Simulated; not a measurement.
# Te2Mo monolayer (2H): phonon inputs changed, part 2 of 2

Aim: a phonon run on Te2Mo monolayer (2H) at the usual settings, then tests of other inputs against it.

DFT PBEsol, scalar-relativistic, plane waves, PAW.

So far, highest frequency on the path or at a solved wavevector (cm⁻¹): step 3 (the dispersion) 295.

### 4. Test: Fermi-Dirac smearing 1 eV

The change under test: Fermi-Dirac smearing 1 eV. Smearing changes how the states near the Fermi level or the gap screen a displacement. Against the base run the input also has a 2×2×1 q mesh, no typed dielectric and Born tensors and a cap on SCF iterations.

The input, input.yaml:

```yaml
crystal:
  lattice:
    - [3.4910244556, 0.0, 0.0]
    - [-1.7455122278, 3.0233158638, 0.0]
    - [0.0, 0.0, 31.0]
  atoms:
    - { symbol: Mo, position: [0.3333333333, 0.6666666667, 0.3225806452] }
    - { symbol: Te, position: [0.6666666667, 0.3333333333, 0.3807550783] }
    - { symbol: Te, position: [0.6666666667, 0.3333333333, 0.2644062121] }
  periodic: [true, true, false]
kpoints:
  mp_grid: { grid: [12, 12, 1] }
hamiltonian:
  xc: pbesol
scf:
  occupations: { method: fermi_dirac, width: 1.0 }
  max_iter: 50
output:
  eigenvalues: true
phonons:
  method: dfpt
  qmesh: [2, 2, 1]
  temperatures: { t_max: 1000, t_step: 50 }
  qpath:
    path:
      - [0.0, 0.0, 0.0]
      - [0.5, 0.0, 0.0]
      - [0.33333333, 0.33333333, 0.0]
      - [0.0, 0.0, 0.0]
    npoints: 10
```

On the command line:

```
> dft run input.yaml --threads 8 --pin off --max-ram 14336MiB --backend cpu --events-out ev --progress --plain --runs-dir out
```

Numbers of over 12 decimals in the logs are rounded to 6 here.

Output:

```text
Warning: crystal.symmetry: narrowed to the stabiliser of the run's FFT grids — unitary ops 12 → 6. A phonons.method: dfpt run fills in the rows of the dynamical matrix that it does not solve by its symmetry operations, which is exact only for operations that map its FFT grids onto themselves: filled in by any other, the frequencies could depend on the order in which like atoms are typed, or, by more than the grids' own error, on where the crystal sits among the grids' points. Excluded: 6 operations. The run can therefore solve more perturbations, solve them on more k-points, or both, and cost more. [rest of the remark cut]
band count auto-derived: 73 (N_el = 46.0; filled up to band 23; 28 by the electrons, moments and atoms)
Engine: dft, x86_64-unknown-linux-gnu
Pseudopotentials: kind: paw
Pseudopotential: Mo, paw, valence charge 14, recommended cutoff 420 eV (normal), Mo.paw
Pseudopotential: Te, paw, valence charge 16, recommended cutoff 420 eV (normal), Te.paw
Functional definition: PBEsol
  exchange = pbesol_x
  correlation = pbesol_c
Crystal: 3 atoms, lattice volume = 327.189 Å³
Basis set: ecut = 420 eV, 6373 PW (Γ), exchange–correlation on 48×48×432 points (8 copies of the dense FFT grid, shifted against one another)
Bands: 73, of which v1, the nominal top of the filled ones, is band 23 counted from 1 (22 counted from 0)
Symmetry: 12 space group operations
k-points: 19 of 144 (irreducible under 6 space group operations, time reversal used)
Non-local potential: Mo, projectors of the file, l = 0: 3, l = 1: 2, l = 2: 2, l = 3: 1
Non-local potential: Te, projectors of the file, l = 0: 2, l = 1: 2, l = 2: 2, l = 3: 2
PAW form: soft (Blöchl's): semilocal exchange-correlation on the pseudo side does not see the compensation charge
PAW frozen core: Mo, regenerated for the run's functional, and the local potential with it (the file was generated under x = pbe(κ = 0.804, μ = 0.219515), c = pbe(β = 0.066725))
PAW frozen core: Te, regenerated for the run's functional, and the local potential with it (the file was generated under x = pbe(κ = 0.804, μ = 0.219515), c = pbe(β = 0.066725))
PAW one-centre angular grid: Mo, 590 points (default); XC on 64 Gauss nodes
PAW one-centre angular grid: Te, 590 points (default); XC on 64 Gauss nodes
Initial density: superposition of atomic densities (neutral atoms: chi_scale 0, normalization atom), corrected by the library's trained network
Initial wavefunctions: pseudopotential atomic-orbital guess
Functional: x = pbesol(κ = 0.804, μ = 0.123457), c = pbesol(β = 0.046)
SCF iter   1: F=—  HF=-18704.143913 eV  |F-HF|=—  |Δ(HF+E_count)|=         —  Δρ=6.25e-3  dr2=1.95e-1  ethr=1.77e-3  ⟨swp⟩=16.5  Hψ=11579  notcnv=0
preconditioner: auto → LDOS  [metal: Δε(μ)=1.232 eV  Ē_g=17.072 eV  σ=1.000 eV  W_gap=0.30  n_scr=18 (ndim 8)  ℏωp=8.7 eV  f_vac=0.750  D(μ)=2.07/eV (n_scr^D=10)  β→1.0]
SCF iter   2: F=—  HF=-18704.121385 eV  |F-HF|=—  |Δ(HF+E_count)|=   2.25e-2  Δρ=2.23e-3  dr2=1.69e-2  ethr=4.24e-4  ⟨swp⟩=2.8  Hψ=2460  notcnv=0
SCF iter   3: F=—  HF=-18704.118276 eV  |F-HF|=—  |Δ(HF+E_count)|=   3.11e-3  Δρ=8.49e-4  dr2=3.41e-3  ethr=3.67e-5  ⟨swp⟩=3.2  Hψ=2970  notcnv=0
SCF iter   4: F=—  HF=-18704.117581 eV  |F-HF|=—  |Δ(HF+E_count)|=   6.95e-4  Δρ=1.91e-4  dr2=2.14e-4  ethr=7.42e-6  ⟨swp⟩=3.2  Hψ=2822  notcnv=0
SCF iter   5: F=—  HF=-18704.117547 eV  |F-HF|=—  |Δ(HF+E_count)|=   3.38e-5  Δρ=2.59e-5  dr2=4.24e-6  ethr=4.66e-7  ⟨swp⟩=4.9  Hψ=2985  notcnv=0
SCF iter   6: F=—  HF=-18704.117633 eV  |F-HF|=—  |Δ(HF+E_count)|=   8.53e-5  Δρ=5.10e-6  dr2=1.59e-7  ethr=9.22e-9  ⟨swp⟩=5.8  Hψ=3291  notcnv=0
SCF iter   7: F=—  HF=-18704.117633 eV  |F-HF|=—  |Δ(HF+E_count)|=   5.57e-7  Δρ=1.40e-6  dr2=7.47e-9  ethr=3.46e-10  ⟨swp⟩=5.8  Hψ=3317  notcnv=0
SCF iter   8: F=—  HF=-18704.117633 eV  |F-HF|=—  |Δ(HF+E_count)|=   1.08e-7  Δρ=1.88e-7  dr2=1.74e-10  ethr=1.62e-11  ⟨swp⟩=6.3  Hψ=3668  notcnv=0
SCF iter   9: F=-18704.117633 eV  HF=-18704.117633 eV  |F-HF|=1.38e-10  |Δ(HF+E_count)|=   1.91e-8  Δρ=4.08e-8  dr2=6.56e-12  ethr=1.00e-12  ⟨swp⟩=29.7  Hψ=12982  notcnv=0
Error: refused after 9 iterations: slab_electrons_in_vacuum = 2.01e-4 (threshold 1.00e-6); electrons that its smearing lays highest leave the slab for the vacuum on both its sides, from a quarter of the vector that does not repeat out to the cut: the least energy of a wave there at their k-point stands 6.6 eV under their level, and 2.01e-4 e/Å² of theirs stand a quarter out or further, so that the energy and levels can hang on that vector's length. Under a cutoff below the recommended one the basis itself can leave a density there or draw electrons out: first raise basis.ecutwfc. Narrow scf.occupations.width, or fill by another scf.occupations.method. [rest of the remark cut]
```

It took 9 s on 8 threads of AMD EPYC 7R43, shared host; peak memory 1.4 GiB.

Residual by cycle:

cycle, log10 residual and a bar from the least value:
```
        1       -0.7 ##############################
        2       -1.8 ###########################
        3       -2.5 #########################
        4       -3.7 ######################
        5       -5.4 #################
        6       -6.8 #############
        7       -8.1 #########
        8       -9.8 ####
        9      -11.2
```

The run ended with an error.

After 9 cycles the residual stands at 6.6e-12.

The program's message: “refused after 9 iterations: slab_electrons_in_vacuum = 2.01e-4 (threshold 1.00e-6); electrons that its smearing lays highest leave the slab for the vacuum on both its sides, from a quarter of the vect …”

The fault put into the input: a smearing of electronvolts.

### 5. Test: SCF threshold 1e-07 eV

The change under test: SCF threshold 1e-07 eV. Left out, the threshold of a response run is 1e-10 eV or tighter, since second derivatives need a tighter ground state than energies do; the typed value is looser. Against the base run the input also has a 2×2×1 q mesh and its own field response in place of the typed tensors.

input.yaml: that of step 4 with these lines changed.

```diff
@@ -15,4 +15,4 @@
 scf:
-  occupations: { method: fermi_dirac, width: 1.0 }
-  max_iter: 50
+  occupations: { method: fixed }
+  convergence: { dr2_threshold: 1.0e-07 }
 output:
@@ -21,2 +21,3 @@
   method: dfpt
+  dielectric: true
   qmesh: [2, 2, 1]
@@ -30 +31,2 @@
     npoints: 10
+  isolated: true
```

Output:

```text
[...]
Crystal: 3 atoms, lattice volume = 327.189 Å³
Basis set: ecut = 420 eV, 6373 PW (Γ), exchange–correlation on 48×48×432 points (8 copies of the dense FFT grid, shifted against one another)
Bands: 28, of which v1, the nominal top of the filled ones, is band 23 counted from 1 (22 counted from 0)
Symmetry: 12 space group operations
k-points: 43 of 144 (irreducible under 2 space group operations, time reversal used)
[...]
SCF iter   1: F=—  HF=-18701.271971 eV  |F-HF|=—  |Δ(HF+E_count)|=         —  Δρ=2.72e-3  dr2=1.30e-2  ethr=1.77e-3  ⟨swp⟩=7.7  Hψ=5905  notcnv=0  defer=125
[...]
SCF iter   8: F=-18701.276514 eV  HF=-18701.276514 eV  |F-HF|=4.94e-9  |Δ(HF+E_count)|=   1.16e-7  Δρ=1.74e-6  dr2=9.54e-9  ethr=2.17e-10  ⟨swp⟩=32.3  Hψ=16045  notcnv=0
SCF 1 converged in 8 iterations: F = -18701.276514 eV  dr2 = 9.54e-9
[...]
Bands: 24, of which v1, the nominal top of the filled ones, is band 23 counted from 1 (22 counted from 0)
k-points: 42 of 144 (irreducible under 2 space group operations, time reversal used)
[...]
Eigensolver: Dense (42 Hₖ)
SCF iter   1: F=—  HF=-18701.264548 eV  |F-HF|=—  |Δ(HF+E_count)|=         —  Δρ=6.39e-5  dr2=2.91e-6  ethr=1.00e-1
[...]
SCF iter   4: F=-18701.264552 eV  HF=-18701.264552 eV  |F-HF|=7.20e-8  |Δ(HF+E_count)|=   6.25e-8  Δρ=3.07e-6  dr2=8.41e-8  ethr=1.54e-9
SCF 1 converged in 4 iterations: F = -18701.264552 eV  dr2 = 8.41e-8
[...]
SCF converged after 8 iterations
Free energy (F): -18701.276514 eV
[...]
Internal energy: -18701.276514 eV  (E = F + TS)
E sigma→0 (E₀):  -18701.276514 eV
Fermi energy:    -4.926913 eV
[...]
--- Band table (eV; the first three rows and the last of 43) ---
  k-point 0: bands = [... 19 lower, -6.5584, -5.7539, -5.7539, -5.4936, -1.6544 (-1.6544°), -1.6544 (-1.6544°), -1.3576, -1.3576, ... 1 higher]
  k-point 1: bands = [... 19 lower, -6.4741, -5.8863, -5.6813, -5.4944, -2.0781, -1.9606, -1.5806 (-1.5806°), -1.5730, ... 1 higher]
  k-point 2: bands = [... 19 lower, -6.2353, -6.2117, -5.7448, -5.5563, -2.8844, -2.6301, -2.0898, -1.3981, ... 1 higher]
  k-point 42: bands = [... 19 lower, -7.8850, -7.6451, -6.3613, -5.2372, -3.4405, -2.9935, -2.8428, -1.0980, ... 1 higher]
  ° read free of the cell's end (the report's vacuum.weakly_bound_levels)
[...]
ASR residual: 3.963e-3 → 0.000e0 eV/Å²; symmetrization residual: 1.965e-7 eV/Å²
[...]
ASR residual per site (eV/Å²): 3.96e-3 3.86e-3 3.86e-3
  Γ frequencies (cm⁻¹): 0.00 0.00 0.00 118.18 118.18 173.33 238.21 238.21 295.28
  ε∞ (high-frequency dielectric tensor):
        5.146417     0.000000     0.000000
        0.000000     5.146417     0.000000
        0.000000     0.000000     1.202964
[...]
10.228804     0.000000     0.000000
        0.000000    10.228804     0.000000
        0.000000     0.000000     0.500692
[...]
Born effective charges Z* (e; rows j = field, columns β = displacement):
    site 0:
        -3.31191    0.00000    0.00000
         0.00000   -3.31191    0.00000
         0.00000    0.00000   -0.15935
    site 1:
         1.65595   -0.00000    0.00000
        -0.00000    1.65595   -0.00000
         0.00000    0.00000    0.07967
    site 2:
         1.65595    0.00000   -0.00000
        -0.00000    1.65595    0.00000
        -0.00000    0.00000    0.07967
  Z* charge neutrality: 2.505e-3 e pre-enforcement
  solved inside a basis spanned on kpoints, on 12×12×1 k-points, its susceptibility summed on 16×16×2: ε∞ is read to err by 1.7e-2, Z* by 2.8e-2 e (field_mesh: kpoints solves on kpoints); Z* is corrected for what the basis lacks
  optical modes at Γ without the LO–TO term, one row a degenerate level:
      ω (cm⁻¹)  modes    IR ((D/Å)²/amu)
        118.18      2             0.0000
        173.33      1             0.0000
        238.21      2             7.2580
        295.28      1             0.0084
--- Phonons (arbitrary-q DFPT): 2 irreducible q on the 2×2×1 mesh ---
[...]
interpolated dispersion: 31 rows × 9 modes
[...]
```

The job ended after 2.2 min (8 threads; peak memory 2.2 GiB; 16 min of CPU time).

Numbers from this step:

```
sum-rule residual before enforcement                       : 0.003963 eV/Å²
miss of the charge sum rule                                : 0.002505 e
estimated error of the dielectric tensor                   : 0.01657
estimated error of the Born charges                        : 0.02800 e
mean frequency                                             : 158.8 cm⁻¹
lowest mode on the q mesh (acoustic modes at Γ apart)      : 76.92 cm⁻¹
vibrational entropy at 300 K                               : 35.51 J/(mol atoms K)
edges of the widest gap between branches, on path and mesh : 173.3, 233.2 cm⁻¹
```

Frequencies (cm⁻¹) solved at each irreducible wavevector; negative means imaginary. Frequencies by wavevector, by row:

```tsv
q in reciprocal lattice units	star	mode 1	mode 2	mode 3	mode 4	mode 5	mode 6	mode 7	mode 8	mode 9
0 0 0	1	0	0	0	118.2	118.2	173.3	238.2	238.2	295.3
0 -0.5 0	3	76.9	102.2	104.8	132.3	152.2	162.7	235.5	245.3	262.7
```

Without the LO-TO term. Patterns of degenerate modes are one choice out of their space. Modes at Γ, with each element's share of the kinetic energy:

```tsv
mode	frequency (cm⁻¹)	symmetry	Mo %	Te %
1	0.0	acoustic	27	73
2	0.0	acoustic	27	73
3	0.0	acoustic	27	73
4	118.2	E''	0	100
5	118.2	E''	0	100
6	173.3	A1'	0	100
7	238.2	E'	73	27
8	238.2	E'	73	27
9	295.3	A2''	73	27
```

With SCF threshold 1e-07 eV the modes at Γ move by less than 0.1 cm⁻¹.

### 6. Test: Fermi-Dirac smearing 0.25 eV

The change under test: Fermi-Dirac smearing 0.25 eV. Smearing changes how the states near the Fermi level or the gap screen a displacement. Against the base run the input also has a 2×2×1 q mesh and no typed dielectric and Born tensors.

input.yaml: that of step 5 with these lines changed.

```diff
@@ -15,4 +15,3 @@
 scf:
-  occupations: { method: fixed }
-  convergence: { dr2_threshold: 1.0e-07 }
+  occupations: { method: fermi_dirac, width: 0.25 }
 output:
@@ -21,3 +20,2 @@
   method: dfpt
-  dielectric: true
   qmesh: [2, 2, 1]
@@ -31,2 +29 @@
     npoints: 10
-  isolated: true
```

Output:

```text
[...]
Crystal: 3 atoms, lattice volume = 327.189 Å³
Basis set: ecut = 420 eV, 6373 PW (Γ), exchange–correlation on 48×48×432 points (8 copies of the dense FFT grid, shifted against one another)
Bands: 33, of which v1, the nominal top of the filled ones, is band 23 counted from 1 (22 counted from 0)
Symmetry: 12 space group operations
k-points: 19 of 144 (irreducible under 6 space group operations, time reversal used)
[...]
SCF iter   1: F=—  HF=-18701.298391 eV  |F-HF|=—  |Δ(HF+E_count)|=         —  Δρ=2.54e-3  dr2=1.05e-2  ethr=1.77e-3  ⟨swp⟩=15.4  Hψ=4759  notcnv=0
[...]
SCF iter  10: F=-18701.305561 eV  HF=-18701.305561 eV  |F-HF|=1.82e-11  |Δ(HF+E_count)|=  1.02e-10  Δρ=1.02e-8  dr2=3.46e-13  ethr=1.00e-12  ⟨swp⟩=17.4  Hψ=4473  notcnv=0
SCF 1 converged in 10 iterations: F = -18701.305561 eV  dr2 = 3.46e-13
[...]
SCF converged after 10 iterations
Free energy (F): -18701.305561 eV
[...]
Internal energy: -18701.170924 eV  (E = F + TS)
E sigma→0 (E₀):  -18701.238242 eV
Entropy (-TS):   -0.134637 eV (-44.879 meV/atom)
Fermi energy:    -4.384007 eV
[...]
--- Band table (eV; the first three rows and the last of 19) ---
  k-point 0: bands = [... 19 lower, -6.5723, -5.7633, -5.7633, -5.5000, -1.6682 (-1.6682°), -1.6682 (-1.6682°), -1.3713 (-1.3713°), -1.3713 (-1.3713°), ... 6 higher]
  k-point 1: bands = [... 19 lower, -6.4881, -5.8961, -5.6921, -5.5009, -2.0909, -1.9738, -1.5943 (-1.5943°), -1.5862 (-1.5862°), ... 6 higher]
  k-point 2: bands = [... 19 lower, -6.2493, -6.2221, -5.7580, -5.5634, -2.8964, -2.6406, -2.1032, -1.4101 (-1.4101°), ... 6 higher]
  k-point 18: bands = [... 19 lower, -7.9922, -7.8769, -6.7112, -4.9394, -3.7302, -3.0814, -2.2584, -0.6622, ... 6 higher]
  ° read free of the cell's end (the report's vacuum.weakly_bound_levels)
[...]
ASR residual: 6.837e-4 → 0.000e0 eV/Å²; symmetrization residual: 5.656e-5 eV/Å²
[...]
ASR residual per site (eV/Å²): 6.84e-4 9.99e-5 1.19e-4
  Γ frequencies (cm⁻¹): 0.00 0.00 0.00 116.92 116.92 170.09 235.16 235.16 289.38
--- Phonons (arbitrary-q DFPT): 2 irreducible q on the 2×2×1 mesh ---
[...]
interpolated dispersion: 31 rows × 9 modes
[...]
```

It took 1.7 min on 8 threads; peak memory 2 GiB.

This step gave:

```yaml
gap_on_the_k_mesh: 1.209 eV
sum_rule_residual_before_enforcement: 6.84e-4 eV/Å²
highest_frequency_on_the_path_or_at_a_solved_wavevector: 289.4 cm⁻¹
mean_frequency: 155 cm⁻¹
highest_optical_mode_at_the_zone_centre_no_lo_to_term: 289.4 cm⁻¹
lowest_optical_zone_centre_mode: 116.9 cm⁻¹
lowest_mode_on_the_q_mesh_acoustic_modes_at_gamma_apart: 75.21 cm⁻¹
zero_point_energy_per_atom: 28.81 meV
heat_capacity_at_300_k: 23.61 J/(mol atoms K)
vibrational_entropy_at_300_k: 36.21 J/(mol atoms K)
edges_of_the_widest_gap_between_branches_on_path_and_mesh: 170.1, 224.7 cm⁻¹
```

Frequencies (cm⁻¹) solved at each irreducible wavevector; negative means imaginary. Frequencies by wavevector, by row:

```tsv
q in reciprocal lattice units	star	mode 1	mode 2	mode 3	mode 4	mode 5	mode 6	mode 7	mode 8	mode 9
0 0 0	1	0	0	0	116.9	116.9	170.1	235.2	235.2	289.4
0 -0.5 0	3	75.2	89.6	103.4	131	151.2	161.5	230.4	235.1	258.3
```

Without the LO-TO term. Patterns of degenerate modes are one choice out of their space. The modes at Γ (shares of kinetic energy by element, %):

```tsv
mode	frequency (cm⁻¹)	symmetry	Mo %	Te %
1	0.0	acoustic	27	73
2	0.0	acoustic	27	73
3	0.0	acoustic	27	73
4	116.9	E''	0	100
5	116.9	E''	0	100
6	170.1	A1'	0	100
7	235.2	E'	73	27
8	235.2	E'	73	27
9	289.4	A2''	73	27
```

With Fermi-Dirac smearing 0.25 eV the modes at Γ move by up to 5.9 cm⁻¹.

### 7. What came out

```json
{
  "highest optical mode at the zone centre (no LO-TO term), base": "295 cm⁻¹",
  "lowest optical zone-centre mode, base": "118 cm⁻¹",
  "highest optical mode at the zone centre (no LO-TO term), SCF threshold 1e-07 eV": "295 cm⁻¹",
  "lowest optical zone-centre mode, SCF threshold 1e-07 eV": "118 cm⁻¹",
  "highest optical mode at the zone centre (no LO-TO term), Fermi-Dirac smearing 0.25 eV": "289 cm⁻¹",
  "lowest optical zone-centre mode, Fermi-Dirac smearing 0.25 eV": "117 cm⁻¹"
}
```

What this shows: Of the tests that ran, the largest move (5.9 cm⁻¹) comes with Fermi-Dirac smearing 0.25 eV. With Fermi-Dirac smearing 1 eV the run ended with an error: a smearing of electronvolts. With SCF threshold 1e-07 eV the modes at Γ move by less than 0.1 cm⁻¹. With Fermi-Dirac smearing 0.25 eV the modes at Γ move by up to 5.9 cm⁻¹. In a sheet or slab the interpolated bending branch near Γ is rough, since the rotational sum rule isn't imposed. Dielectric tensors refer to the cell with its vacuum. Spin-orbit coupling is left out, which can matter for the heavy elements here. The starting cell was built on a prototype and not taken from a measurement. These are harmonic frequencies at zero temperature: anharmonic shifts, linewidths and thermal expansion are left out.

[Logs are printed without paths, hosts, clocks, repeated set-up lines and the standing remarks that a program may print on its own settings, such as how far it seeks lower states.]

[Hosts, paths, dates, database ids (printed as entryN), source tags and the programs' standing remarks are cut or masked in the printed files.]
